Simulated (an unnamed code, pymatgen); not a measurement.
**What does NiSn5 look like in a diffractometer?**

Space group P-6m2 (no. 187), a = 3.3403 Å, c = 14.4757 Å.

```
site  atom    x    y       z
  2i    Sn  2/3  1/3  0.1212
  2g    Sn    0    0  0.3104
  1f    Sn  2/3  1/3     1/2
  1a    Ni    0    0       0
```

A made-up structure: cell and coordinates come from a PBEsol relaxation of a made-up starting structure.

Q: Which lines appear with Cu Kα (mean) X-rays, λ = 1.54184 Å between 10° and 65°, and how strong are they (lines of intensity 2 or more; isotropic B of 0.31 Å² (Sn) and 0.46 Å² (Ni))?

```csv
2θ (°),d (Å),I,hkl
30.886,2.8951,24.2,005
30.912,2.8927,37.0,100
31.539,2.8367,2.9,101
33.357,2.6861,23.1,102
36.206,2.4810,100.0,103
37.270,2.4126,6.1,006
39.897,2.2596,9.5,104
44.263,2.0463,16.9,105
49.175,1.8528,6.3,106
54.549,1.6823,3.5,107
54.980,1.6701,26.4,110
60.336,1.5341,19.6,108
64.357,1.4476,2.2,0 0 10
64.402,1.4467,16.2,115
64.417,1.4464,4.0,200
```

The strongest lines are 103 at 36.21°, 100 at 30.91° and 110 at 54.98°. Calculated with pymatgen: kinematic powder X-ray diffraction, neutral independent atoms without anomalous dispersion, Lorentz-polarisation factor of an unpolarised beam without monochromator. The library's third form-factor coefficient of Sn was corrected from 2.118 to 2.78.

Intensity goes as |F|² × multiplicity × Lorentz-polarisation factor, with F = Σ f exp(−B s²) × Σ exp 2πi(hx + ky + lz) over the elements, s = sin θ/λ (f in electrons):

| hkl | s (Å⁻¹) | Sn: f·T × phase sum | Ni: f·T × phase sum | abs F | m | LP | I |
| --- | --- | --- | --- | --- | --- | --- | --- |
| 103 | 0.202 | 39.73 × (2.97+2.00i) | 21.70 × (1.00) | 160.7 | 12 | 18.0 | 100.0 |
| 105 | 0.244 | 37.07 × (-0.61+2.23i) | 20.02 × (1.00) | 82.6 | 12 | 11.5 | 16.9 |
| 106 | 0.270 | 35.52 × (0.94-0.62i) | 19.03 × (1.00) | 56.8 | 12 | 9.1 | 6.3 |

For 103, |F| is 73 % of what all atoms in phase would give; for 106 it is 29 %.

Predict the lines for neutrons of λ = 2.0775 Å, 10° to 90° (all lines), with no thermal factor.

```csv
2θ (°),d (Å),I,hkl
16.503,7.2378,8.7,002
24.863,4.8252,3.1,003
33.361,3.6189,0.8,004
42.052,2.8951,6.9,005
42.088,2.8927,29.7,100
42.961,2.8367,3.2,101
45.499,2.6861,4.6,102
49.502,2.4810,100.0,103
51.005,2.4126,8.4,006
54.737,2.2596,19.5,104
60.306,2.0680,3.6,007
61.011,2.0463,17.1,105
68.200,1.8528,17.1,106
70.068,1.8095,2.7,008
76.262,1.6823,13.2,107
76.919,1.6701,45.8,110
77.524,1.6591,3.8,111
79.331,1.6274,3.4,112
80.455,1.6084,2.7,009
82.320,1.5783,2.6,113
85.238,1.5341,18.4,108
86.471,1.5164,1.1,114
```

The strongest lines are 103 at 49.50°, 110 at 76.92° and 100 at 42.09°. Calculated with pymatgen: kinematic powder neutron diffraction, constant wavelength, bound coherent scattering lengths of natural elements, Lorentz factor 1/(sin² θ cos θ), nuclear scattering alone.

Scattering powers: Sn Z = 50, b = 6.225 fm and Ni Z = 28, b = 10.3 fm.

Wall times of the underlying runs (NiSn5), all on 4 threads of Arm Neoverse V1, shared host:

| program | run | level | atoms | k-mesh | cutoff | wall time |
| --- | --- | --- | --- | --- | --- | --- |
| pymatgen | X-ray powder pattern | – | – | – | – | 1.4 s |
| pymatgen | neutron powder pattern | – | – | – | – | 1.4 s |
| unnamed code | cell relaxation | PBEsol, spin-polarised | 6 | 9×9×2 | 420 eV | 1.9 min |

[Logs are printed without paths, hosts, clocks, repeated set-up lines and the standing remarks that a program may print on its own settings, such as how far it seeks lower states.]

[A formula made up here can match a known compound.]
